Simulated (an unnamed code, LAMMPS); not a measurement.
# An extra electron or hole in amorphous 64SiO2-25Y2O3-11Al2O3 (mol %) (164 atoms), part 2 of 4

Does an extra electron or hole in amorphous 64SiO2-25Y2O3-11Al2O3 (mol %) (164 atoms) stay spread out, or do the atoms trap it?

unnamed code; Kohn-Sham DFT, revPBE, PAW (set soft_1), plane waves.

The cell: 28 Si, 22 Y, 10 Al and 104 O. The quench rate of 30 K/ps is orders of magnitude faster than experiment. The starting topology of bonds comes from the classical model. The Brillouin zone is sampled at Γ only, in a cell whose shortest periodic width is 13 Å.

So far. Step 2 (Single point at the start): The r.m.s. force at the start is 0.77 eV/Å. Step 3 (Relaxation): The relaxation converged after 26 steps, 6.70 eV below its start, with a largest force component of 0.029 eV/Å.

**4. Single point at the relaxed geometry**

One more single point at the end of the walk gives the fuller output and checks the residual forces.

input.yaml

```yaml
crystal:
  lattice:
    - [13.10752, 0.0, 0.0]
    - [0.0, 13.10752, 0.0]
    - [0.0, 0.0, 13.10752]
  atoms:
    - { symbol: Si, position: [0.17981, 0.16543, 0.7074] }
    - { symbol: Si, position: [0.45455, 0.08558, 0.97986] }
    - { symbol: Si, position: [0.88918, 0.62532, 0.62063] }
    - { symbol: Si, position: [0.39558, 0.47666, 0.58252] }
    - { symbol: Si, position: [0.00635, 0.30057, 0.49587] }
    - { symbol: Si, position: [0.74916, 0.39838, 0.89581] }
    [... 152 atom lines left out ...]
    - { symbol: O, position: [0.79116, 0.05845, 0.19816] }
    - { symbol: O, position: [0.11147, 0.35698, 0.53734] }
    - { symbol: O, position: [0.95224, 0.69177, 0.93973] }
    - { symbol: O, position: [0.89791, 0.72711, 0.54297] }
    - { symbol: O, position: [0.58918, 0.30933, 0.59958] }
    - { symbol: O, position: [0.50223, 0.89708, 0.36614] }
kpoints:
  mp_grid: { grid: [1, 1, 1] }
hamiltonian:
  xc: revpbe
  pseudopotentials: { kind: paw, paw: { folder: soft_1 } }
scf:
  occupations: { method: gaussian, width: 0.05 }
output:
  forces: true
  stress: true
  populations: intrinsic
  dos:
    method: { smearing: { sigma: 0.08 } }
    de: 0.1
    projected: { site_lists: { Al: [Al], O: [O], Si: [Si], "Y": ["Y"] } }
  eigenvalues: true
  write_density: true
  write_potential: true
  volumetric_format: npy
```

Run with:

```
$ dft run input.yaml --threads 8 --pin off --max-ram 15872MiB --backend cpu --events-out ev --progress --plain --runs-dir out
```

Numbers of over 12 decimals in the logs are rounded to 6 here.

The log of the run:

```text
[...]
Crystal: 164 atoms, lattice volume = 2251.965 Å³
Basis set: ecut = 420 eV, 43819 PW (Γ), exchange–correlation on 180×180×180 points (8 copies of the dense FFT grid, shifted against one another)
Bands: 668, of which v1, the nominal top of the filled ones, is band 504 counted from 1 (503 counted from 0)
Symmetry: 1 space group operations
[...]
k-points: 1
[...]
SCF iter   1: F=—  HF=-167477.498916 eV  |F-HF|=—  |Δ(HF+E_count)|=         —  Δρ=8.75e-2  dr2=2.24e2  ethr=3.10e-3  ⟨swp⟩=6.0  Hψ=2505  notcnv=0  defer=126
[...]
SCF iter  14: F=-167418.249461 eV  HF=-167418.249461 eV  |F-HF|=1.25e-8  |Δ(HF+E_count)|=   2.56e-7  Δρ=2.15e-6  dr2=8.97e-8  ethr=9.92e-12  ⟨swp⟩=22.0  Hψ=6219  notcnv=0
SCF 1 converged in 14 iterations: F = -167418.249461 eV  dr2 = 8.97e-8
[...]
SCF converged after 14 iterations
Free energy (F): -167418.249461 eV
[...]
Internal energy: -167418.249461 eV  (E = F + TS)
E sigma→0 (E₀):  -167418.249461 eV
Fermi energy:    7.262855 eV
[...]
--- Forces (eV/Å), atoms counted from 1 ---
  atom   1  Si    -0.00726197    -0.00194595     0.00365463
  atom   2  Si     0.00274594    -0.00434312    -0.00226547
  atom   3  Si     0.01656076     0.00323815    -0.00176853
  atom   4  Si     0.00027637    -0.00474789    -0.00798655
  atom   5  Si     0.00966054     0.00720601    -0.00393969
  atom   6  Si     0.00772149    -0.00317598     0.00248573
  atom   7  Si     0.01052909    -0.00012773    -0.00088321
  atom   8  Si     0.01444145     0.00430886    -0.01237368
  atom   9  Si     0.01053769    -0.00504814     0.00427035
  atom  10  Si     0.00408735    -0.00599400     0.00437046
  atom  11  Si    -0.00565560    -0.01059257    -0.00160984
  atom  12  Si    -0.00114279    -0.00830062    -0.00452002
  atom  13  Si    -0.01090430    -0.00533004    -0.00112089
  atom  14  Si    -0.01410932    -0.00335888    -0.00180536
[...]
atom 163  O     -0.00544982     0.00309981     0.00709217
  atom 164  O     -0.00049687     0.00357993     0.00122625
  max |Σ_I F_I| component: 8.00e-5 eV/Å
--- Stress (GPa, compression-positive) ---
        1.858209      -0.046015      -0.225180
       -0.046013       1.777426       0.896240
       -0.225179       0.896238       0.269366
  P = ⅓ Tr σ = 1.3017 GPa (13.017 kbar)
--- Band table (eV) ---
[...]
--- intrinsic populations: 164 sites ---
  site symbol       q [e]
     0     Si      2.3846
     1     Si      2.3360
     2     Si      2.4482
[...]
163      O      6.9452
  spilling = -0.000000 (of n_electrons = 1008.000000)
```

The job ended after 21 s (8 threads of Intel Xeon 6975P-C (Granite Rapids), shared host; peak memory 4 GiB).

The run gave:

```yaml
free_energy: -167418.2495 eV
free_energy_per_atom: -1020.8430 eV/atom
scf_cycles: 14
pressure: 1.302 GPa
r_m_s_force_component: 0.00658 eV/Å
longest_force: 0.02801 eV/Å
fermi_energy: 7.263 eV
spacing_of_highest_filled_and_lowest_empty_level: 3.769 eV
```

Intrinsic-atomic-orbital charges by element and coordination:

```tsv
element	coordination	atoms	mean charge (e)	spread	least	most
Al	all	10	1.32	0.0481	1.24	1.40
Al	4	9	1.33	0.0482	1.24	1.40
Al	5	1	1.28	0	1.28	1.28
O	all	104	-0.840	0.0386	-0.945	-0.699
O	2	25	-0.866	0.0327	-0.945	-0.813
O	3	66	-0.834	0.0374	-0.902	-0.699
O	4	13	-0.816	0.0276	-0.841	-0.736
Si	all	28	1.61	0.0316	1.55	1.66
Y	all	22	1.31	0.0489	1.20	1.40
Y	5	2	1.33	0.0648	1.27	1.40
Y	6	8	1.28	0.051	1.20	1.35
Y	7	7	1.33	0.0235	1.29	1.36
Y	8	5	1.33	0.028	1.30	1.36
```

Density of states as counts of states in windows of 1 eV (from the Fermi level), total and the larger projections:

```tsv
from (eV)	to (eV)	total	O p	Y d	Si p	O s
-18	-17	12.1	0.1	0.7	0.5	9.1
-17	-16	3.9	0.0	0.3	0.0	2.9
-16	-11	0.0	0.0	0.0	0.0	0.0
-11	-10	13.1	8.4	0.1	0.7	0.8
-10	-9	17.4	11.5	0.2	0.9	1.1
-9	-8	27.6	19.3	0.5	2.0	1.4
-8	-7	43.9	32.3	1.3	4.8	1.6
-7	-6	77.8	59.1	3.7	8.1	2.5
-6	-5	94.6	78.1	4.7	4.4	2.0
-5	-4	130.6	114.9	7.2	2.4	1.3
-4	-3	145.9	133.9	6.0	1.5	0.9
-3	-2	71.1	66.9	1.8	0.6	0.3
-2	-1	1.9	1.9	0.0	0.0	0.0
-1	1	0.0	0.0	0.0	0.0	0.0
1	2	2.0	0.2	1.1	0.0	0.1
2	3	13.7	1.0	9.9	0.2	0.6
3	4	77.4	6.4	55.4	2.3	3.4
4	5	85.2	8.1	54.1	4.2	5.4
```

The curve was stored every 0.100 eV, coarse against its broadening of 0.08 eV, so these counts are rough.

Between -26 and -18 eV lie 324 more states.

The stored curve holds about 964 of the 1008 electrons; the rest, give or take the few that broadening carries across the Fermi level, lie in deeper levels below its range.

The levels nearest the highest filled one (over half full), pooled over k-points and spins:

```tsv
level less the highest filled one (eV)	occupation
-0.339	2
-0.315	2
-0.250	2
-0.230	2
-0.161	2
0	2
3.77	0
4.18	0
4.54	0
4.65	0
4.69	0
4.84	0
```

Valence density in the ac plane at fractional y = 0.105, with atoms of Si and Y and Al and O within 0.2 Å of it. It is the smooth field of the valence electrons, not physical close to the nuclei.

Values in e/Å³, 13 rows by 16 columns, each cell a mean:
```
0.3 0.1 0.4 0.4 0.5 2.5 1.3 0.3 1.3 0.7 0.2 0.5 0.3 0.6 0.3 0.2
4.1 0.4 0.2 0.7 0.4 1.0 0.5 0.2 1.1 0.8 1.2 3.1 1.2 0.1 0.1 1.4
0.8 0.2 0.9 3.9 0.7 0.0 0.0 0.0 0.0 0.0 0.4 1.3 0.4 0.1 0.1 0.4
0.3 0.9 0.5 0.6 0.2 0.1 0.1 0.2 0.1 0.0 0.1 0.2 0.1 0.1 0.3 0.3
1.0 5.0 0.9 0.2 0.4 0.2 0.1 0.3 0.1 0.0 0.0 0.1 0.3 0.2 0.1 0.1
0.1 0.4 0.1 0.1 0.2 0.1 0.2 0.2 0.0 0.0 0.1 0.4 2.8 1.0 0.0 0.0
0.1 0.3 0.1 0.3 0.5 0.2 0.5 0.3 0.1 0.5 0.7 0.4 0.8 0.3 0.0 0.0
0.2 0.6 0.3 2.1 3.9 0.6 0.3 0.2 0.1 0.5 0.7 0.3 0.7 0.3 0.1 0.0
0.1 0.1 0.1 0.3 0.5 0.3 2.3 2.1 0.1 0.0 0.1 0.1 0.4 0.4 0.1 0.1
0.1 0.1 0.2 0.1 0.0 0.1 1.9 1.9 0.1 0.1 0.1 0.2 0.4 0.3 0.1 0.1
0.2 0.7 0.2 0.0 0.0 0.0 0.2 0.5 0.1 0.2 0.2 0.4 1.1 0.6 0.1 0.1
0.4 1.0 0.3 0.0 0.0 0.0 1.2 4.8 0.6 0.1 0.5 0.4 0.1 0.1 0.0 0.1
0.1 0.1 0.4 0.4 0.1 0.1 0.4 0.8 0.3 0.1 0.7 0.4 0.1 0.1 0.1 0.1
```
Columns run along a (13.1 Å), rows up along c (13.1 Å). Atoms in or near the plane, at fractional coordinates: Si at (0.23, 0.93), Si at (0.38, 0.41), Y at (0.71, 0.86), Al at (0.39, 0.64), Al at (0.88, 0.29), O at (0.43, 0.30), O at (0.08, 0.65), O at (0.25, 0.41), O at (0.01, 0.87), O at (0.45, 0.11).

Electrostatic potential energy in the ac plane at fractional y = 0.105, with atoms of Si and Y and Al and O within 0.2 Å of it. With pseudopotentials it is smooth inside the atoms' cores, unlike the true potential.

Values in eV, 13 rows by 16 columns, each cell a mean:
```
  7  11   3 -19 -16 -17 -17 -22 -12   3   5  -4   4   7   7   4
-24   9   5 -17  -8   0   6   7  -1   1 -16 -30 -17   7   9  -5
  0   9   0 -28   4  11  11  12  12  10  -2 -15  -3   8   7   3
  4   0  -4  -6   7   5   2   9  12  12  11  10   9   8   4  -1
  0 -27  -3   4   7  -4   2   0  11  12  12  11   8   8   8   7
 10   7  10  11  10   1  -2   6  11  12  10   7 -19   0  11  11
  7   1   5   8   7   1  -4   7  11   7  -2 -18 -13   8  11  10
  3 -10   1 -10 -24 -19 -22   0  11   8  -2 -19 -10   7   9   9
  8   6   8  10   7   1 -19  -8  11  11   9   7   6  -2  -2   4
  9   8  10  11  11  11  -6  -7  10  10   3   4   6  -3   0   3
  1 -10   2   9  11  11   9   4   9   2 -22 -19  -3   5   7   8
 -1 -18  -1   9  11  11  -2 -28   5   7  -8  -4   9  12  11   9
  8   8   8   7   8   9  -3 -19   2  11   5   8  11  11  10   8
```
Columns run along a (13.1 Å; values clipped at the 3rd and 97th percentile), rows up along c (13.1 Å). Atoms in or near the plane, at fractional coordinates: Si at (0.23, 0.93), Si at (0.38, 0.41), Y at (0.71, 0.86), Al at (0.39, 0.64), Al at (0.88, 0.29), O at (0.43, 0.30), O at (0.08, 0.65), O at (0.25, 0.41), O at (0.01, 0.87), O at (0.45, 0.11).

Filled and empty levels are parted by 3.77 eV (at Γ alone); a semilocal functional tends to put such gaps too low. In a disordered cell it changes from sample to sample, and tail or defect levels can set it. Mean intrinsic-atomic-orbital charges: Al +1.32, O -0.84, Si +1.61, Y +1.31 e. The largest share in the top eV of filled states is O p (95 % of the projected weight), and in the lowest eV of empty states Y d (66 % of the projected weight).

**5. An extra electron, atoms held**

The electron count changes by one with the atoms held: a vertical process, on a uniform background, with spin and a narrow Fermi–Dirac smearing. Its energy against the neutral cell hangs on the program's zero of potential.

input.yaml

```yaml
crystal:
  lattice:
    - [13.10752, 0.0, 0.0]
    - [0.0, 13.10752, 0.0]
    - [0.0, 0.0, 13.10752]
  atoms:
    [... the 164 atom lines of step 4 ...]
total_charge: -1
kpoints:
  mp_grid: { grid: [1, 1, 1] }
hamiltonian:
  xc: revpbe
  pseudopotentials: { kind: paw, paw: { folder: soft_1 } }
scf:
  occupations: { method: fermi_dirac, width: 0.01 }
  lower_state_search: "off"
output:
  forces: true
  stress: true
  populations: intrinsic
  dos:
    method: { smearing: { sigma: 0.1 } }
    de: 0.1
    projected: { site_lists: { Al: [Al], O: [O], Si: [Si], "Y": ["Y"] } }
  eigenvalues: true
  write_density: true
  write_potential: true
  volumetric_format: npy
magnetization:
  spin_polarized: true
  initial_magnetization: 1
```

The log of the run:

```text
[...]
Crystal: 164 atoms, lattice volume = 2251.965 Å³
Basis set: ecut = 420 eV, 43819 PW (Γ), exchange–correlation on 180×180×180 points (8 copies of the dense FFT grid, shifted against one another)
Bands: 669, of which v1, the nominal top of the filled ones, is band 505 counted from 1 (504 counted from 0)
Symmetry: 1 space group operations
[...]
k-points: 1
[...]
Starting moments: Σ|m| = 1 μB on 164 of 164 sites
[...]
SCF iter   1: F=—  HF=-167467.235405 eV  |F-HF|=—  |Δ(HF+E_count)|=         —  Δρ=4.30e-2 (↑4.28e-2 ↓4.30e-2)  dr2=2.22e2  dr2_m=6.42e-2  M=1.000 μB ∫|m|=1.047 μB  β_m=1.00  ethr=3.10e-3  ⟨swp⟩=6.0  Hψ=4988  notcnv=0  defer=282
[...]
spin=Collinear: Resta preconditioning applied to the charge; magnetization (m = ρ↑ − ρ↓) channel mixes plain (no charge-response kernel on spin).
SCF iter   2: F=—  HF=-167428.279435 eV  |F-HF|=—  |Δ(HF+E_count)|=         —  Δρ=2.43e-2 (↑2.43e-2 ↓2.43e-2)  dr2=8.39e1  dr2_m=9.36e-3  M=1.000 μB ∫|m|=1.090 μB  β_m=0.30  ethr=3.10e-3  ⟨swp⟩=2.0  Hψ=2283  notcnv=0  defer=315
[...]
SCF iter   7: F=—  HF=-167409.006172 eV  |F-HF|=—  |Δ(HF+E_count)|=   2.34e-1  Δρ=7.68e-4 (↑7.68e-4 ↓7.27e-4)  dr2=5.74e-2  dr2_m=2.36e-3  M=1.000 μB ∫|m|=1.082 μB  β_m=0.30  ethr=3.61e-5  ⟨swp⟩=5.0  Hψ=1952  notcnv=0  defer=314
[...]
spin-set hold released at iteration 7 (site moments contracting): the magnetisation degrees of freedom join the quasi-Newton model from the next iteration; the mixer history was flushed
SCF iter   8: F=—  HF=-167409.031538 eV  |F-HF|=—  |Δ(HF+E_count)|=   2.54e-2  Δρ=5.70e-4 (↑5.70e-4 ↓5.43e-4)  dr2=3.24e-2  dr2_m=1.32e-3  M=1.000 μB ∫|m|=1.085 μB  β_m=0.65  ethr=5.68e-6  ⟨swp⟩=4.5  Hψ=1060  notcnv=0  defer=314
SCF iter   9: F=—  HF=-167409.086166 eV  |F-HF|=—  |Δ(HF+E_count)|=   5.46e-2  Δρ=1.99e-4 (↑1.99e-4 ↓1.86e-4)  dr2=5.19e-3  dr2_m=3.45e-5  M=1.000 μB ∫|m|=1.095 μB  β_m=0.69  ethr=3.21e-6  ⟨swp⟩=4.5  Hψ=2291  notcnv=0  defer=314
[...]
SCF iter  15: F=—  HF=-167409.095990 eV  |F-HF|=—  |Δ(HF+E_count)|=   1.83e-6  Δρ=2.71e-6 (↑2.71e-6 ↓2.52e-6)  dr2=6.53e-7  dr2_m=6.47e-9  M=1.000 μB ∫|m|=1.096 μB  β_m=0.73  ethr=1.13e-10  ⟨swp⟩=2.5  Hψ=1995  notcnv=0  defer=314
SCF iter  16: F=-167409.095990 eV  HF=-167409.095990 eV  |F-HF|=4.19e-8  |Δ(HF+E_count)|=   6.66e-8  Δρ=5.67e-7 (↑5.67e-7 ↓5.37e-7)  dr2=3.68e-8  dr2_m=4.04e-10  M=1.000 μB ∫|m|=1.096 μB  ethr=9.91e-12  ⟨swp⟩=21.5  Hψ=12005  notcnv=0
SCF 1 converged in 16 iterations: F = -167409.095990 eV  dr2 = 3.68e-8
[...]
SCF converged after 16 iterations
Magnetization: 0.9999 μB (504.9999 up, 504.0001 down)
Absolute magnetization: 1.0973 μB (∫|ρ↑−ρ↓|, with the PAW one-centre terms)
[...]
Per-site moments (μB) at R_I (Å): [(0.000302995, 0.664477), (0.000151682, 0.667691), (0.000289995, 0.663467), (0.000501711, 0.670117), (0.000188841, [...]
Free energy (F): -167409.095990 eV
[...]
Internal energy: -167409.095978 eV  (E = F + TS)
E sigma→0 (E₀):  -167409.095984 eV
Entropy (-TS):   -0.000012 eV (-0.000 meV/atom)
Fermi energy:    9.311314 eV
[...]
Σ components = -167409.095990   (vs F -167409.095990, Δ=0.00e0)
--- Forces (eV/Å), atoms counted from 1 ---
  atom   1  Si    -0.01450663     0.02378070    -0.05683962
  atom   2  Si     0.07064681     0.01629541     0.00109161
  atom   3  Si    -0.47926682    -0.41719892    -0.19554943
  atom   4  Si     0.48339220     0.08299763    -0.09300657
[...]
atom 164  O     -0.05667962     0.06061131    -0.02476779
  max |Σ_I F_I| component: 1.46e-4 eV/Å
--- Stress (GPa, compression-positive) ---
        1.929058       0.004688      -0.302850
        0.004689       1.731042       0.865738
       -0.302848       0.865737       0.242210
  P = ⅓ Tr σ = 1.3008 GPa (13.008 kbar)
--- Band table (eV) ---
[...]
--- intrinsic populations: 164 sites ---
  site symbol       q [e]    m [muB]
     0     Si      2.3885     0.0022
     1     Si      2.3394     0.0012
     2     Si      2.4522     0.0027
[...]
163      O      6.9472     0.0013
  spilling = 0.000000 (of n_electrons = 1009.000000)
```

Elapsed: 43 s, on 8 threads; peak memory 6.9 GiB; 5.4 min of CPU time.

An extra electron, atoms held: the energy stands 9.15 eV above that of the reference, with a moment of 1.00 μB.

The levels nearest the highest filled one (over half full), pooled over k-points and spins:

```tsv
level less the highest filled one (eV)	occupation
-3.92	1
-3.87	1
-3.87	1
0	1
0.196	0
0.342	0
0.631	0
0.648	0
```

Spin density in the ac plane at fractional y = 0.105, with atoms of Si and Y and Al and O within 0.2 Å of it.

Values in units of 1e-3 e/Å³, 13 rows by 16 columns, each cell a mean:
```
 0.0  0.0  0.1  0.0  0.0  0.1  0.1  0.1  0.0  0.0  0.0  0.0  0.0  0.0  0.1  0.1
 0.3  0.0  0.1  0.1  0.0  0.0  0.0  0.1  0.0  0.0  0.1  0.4  0.1  0.3  0.2  0.0
 0.0  0.0  0.0  0.5  0.0  0.1  0.1  0.1  0.1  0.1  0.1  0.2  0.1  0.3  0.2  0.0
 0.0  0.0  0.0  0.1  0.1  0.4  0.4  0.1  0.1  0.1  0.1  0.0  0.1  0.1  0.1  0.1
 0.0  1.1  0.1  0.1  0.0  0.2  0.2  0.2  0.1  0.1  0.1  0.1  0.1  0.1  0.3  0.3
 0.0  0.1  0.1  0.2  0.2  0.4  0.3  0.2  0.2  0.1  0.1  0.1  0.3  0.0  0.1  0.1
 0.0  0.1  0.1  0.1  0.1  0.1  0.0  0.0  0.1  0.1  0.1  0.1  0.1  0.1  0.2  0.2
 0.6  0.2  0.0 -0.1  1.2  0.0  0.1  0.2  0.1  0.0  0.2  0.4  0.0  0.1  0.3  0.5
 0.9  0.6  0.1  0.0  0.1  0.1  0.8  0.2  0.1  0.2  0.4  0.4  0.0  0.0  0.3  0.6
 0.4  0.2  0.1  0.1  0.2  0.1  0.4  0.0  0.1  0.2  0.5  0.5  0.1  0.0  0.1  0.3
 0.2  0.0  0.1  0.3  0.3  0.2  0.1  0.0  0.1  0.2  0.3  0.3 -0.1  0.0  0.2  0.2
 0.1  0.0  0.1  0.3  0.2  0.2  0.1  0.2  0.0  0.2  0.1  0.2  0.1  0.1  0.2  0.2
 0.1  0.0  0.0  0.1  0.2  0.1  0.0  0.1  0.2  0.1 -0.1  0.0  0.1  0.1  0.1  0.2
```
Columns run along a (13.1 Å), rows up along c (13.1 Å). Atoms in or near the plane, at fractional coordinates: Si at (0.23, 0.93), Si at (0.38, 0.41), Y at (0.71, 0.86), Al at (0.39, 0.64), Al at (0.88, 0.29), O at (0.43, 0.30), O at (0.08, 0.65), O at (0.25, 0.41), O at (0.01, 0.87), O at (0.45, 0.11).

(Continued in part 3 of 4.)

[Logs are printed without paths, hosts, clocks, repeated set-up lines and the standing remarks that a program may print on its own settings, such as how far it seeks lower states.]

[Hosts, paths, dates, database ids (printed as entryN), source tags and the programs' standing remarks are cut or masked in the printed files.]
